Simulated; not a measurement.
Some values are withheld and marked by numbers in brackets.

```
2H-MoSSe bilayer (AA) in a perpendicular field
1.0
     3.21461    0.00000    0.00000
    -1.60731    2.78394    0.00000
     0.00000    0.00000   28.06609
Se Mo S
2 2 2
Direct
  0.33333 0.66667 0.32067
  0.33333 0.66667 0.56376
  0.00000 0.00000 0.38160
  0.00000 0.00000 0.62467
  0.33333 0.66667 0.43619
  0.33333 0.66667 0.67933
# method: plane-wave DFT, PBE-D3(BJ), built-in PAW (and 5 further levels or steps)
# program: unnamed code
# settings of one run: cutoff 420 eV, 18×18×1 k-mesh, smearing width 0.02585 eV, 2 layers, stack 2H-MoSSe bilayer (AA)
# cost: 13 runs, 9.3 min in all on 4 threads of Arm Neoverse V1, shared host (the runs of this entry)
# notes: The program’s warnings: xc potential rough in thin density. Semilocal functionals give gaps that are too small, and excitons are not included. The field series itself is without spin-orbit coupling.
# gap without field: 0.996 eV
# ionisation energy, upper face: 6.00 eV
# electron affinity, upper face: 5.01 eV
# step between the vacuum levels: [1]
# equivalent conductor thickness, atoms held: 10.9 Å
# equivalent conductor thickness, atoms relaxed: 10.9 Å
# largest split over 2k that stays linear in k at 0 V/Å: 0.611 eV Å
# largest split over 2k that stays linear in k at -0.2 V/Å: 0.449 eV Å
```

Fill in the bracketed values.

[1] step between the vacuum levels (2H-MoSSe bilayer, AA): 1.45 eV. The two faces differ: the vacuum level above lies 1.45 eV higher than the one below.

[Logs are printed without paths, hosts, clocks, repeated set-up lines and the standing remarks that a program may print on its own settings, such as how far it seeks lower states.]

[Hosts, paths, dates, database ids (printed as entryN), source tags and the programs' standing remarks are cut or masked in the printed files.]

[Maps of the electrostatic potential energy from the program leave out the sawtooth potential of an applied field or a dipole correction, so their vacuum need not be flat; planar profiles and work functions include it.]
